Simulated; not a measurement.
Entries from a set of simulations; values are calculated unless marked as measured.

**How settings change the result for twisted graphene bilayer, 46.83° (76 atoms)**

The cell holds 76 atoms: 76 C. Its edges and angles: a = 10.723 Å, b = 10.723 Å, c = 15.530 Å, α = 90.0°, β = 90.0°, γ = 120.0°. It derives from C (graphene). graphene (a = 2.46 A) under graphene (a = 2.46 A), bilayer, commensurate cell of 19 unit cells a layer, twist 46.83 deg; facing atoms 3.53 A apart; 12 A of vacuum; minimised with a classical potential. Regions: layer 1, 38 atoms (38 C); layer 2, 38 atoms (38 C). Vacuum lies along c.

* method: Kohn-Sham DFT, PBE+D4, PAW (set soft_2), plane waves (and 3 further levels or steps)
* program: unnamed code
* settings of one run: cutoff 420 eV, 2×2×1 k-mesh, Gaussian occupations, smearing width 0.05 eV, threads 4, repeats 1×1×1
* cost: 6 runs, 3 min in all on 4 threads of Arm Neoverse V2, shared host (the runs of this entry)
* notes: The program’s warnings: structure snapped to symmetry and xc potential rough in thin density. At 76 atoms the run with support functions low takes roughly 2.6 times the time of plane waves (whose run also made extra analyses, so the like-for-like ratio is larger), in 10 SCF cycles against 8. The potential stands 4.31 eV above the Fermi level over the upper face and 4.31 eV under the lower one, a reading of the work function, with no dipole correction. The Fermi level falls in a spacing of 1.8 eV between levels, so it is uncertain by that much. Beside vacuum, support functions can miss their usual error bounds without a warning.
* free energy per atom: -251.0760 eV/atom
* r.m.s. force component: 0.00748 eV/Å
* potential in mid-vacuum, over the Fermi level: 4.309 eV
* wall time of the 6 DFT runs: 3 min

Accuracy high had no effect here: forces stay within 0.002 meV/Å and the energy within 0.002 meV/atom. Among the changes of functional, dispersion, potentials or spin set against this reference, functional revPBE+D4 moves the forces most, by 23 meV/Å r.m.s.

[Hosts, paths, dates, database ids (printed as entryN), source tags and the programs' standing remarks are cut or masked in the printed files.]
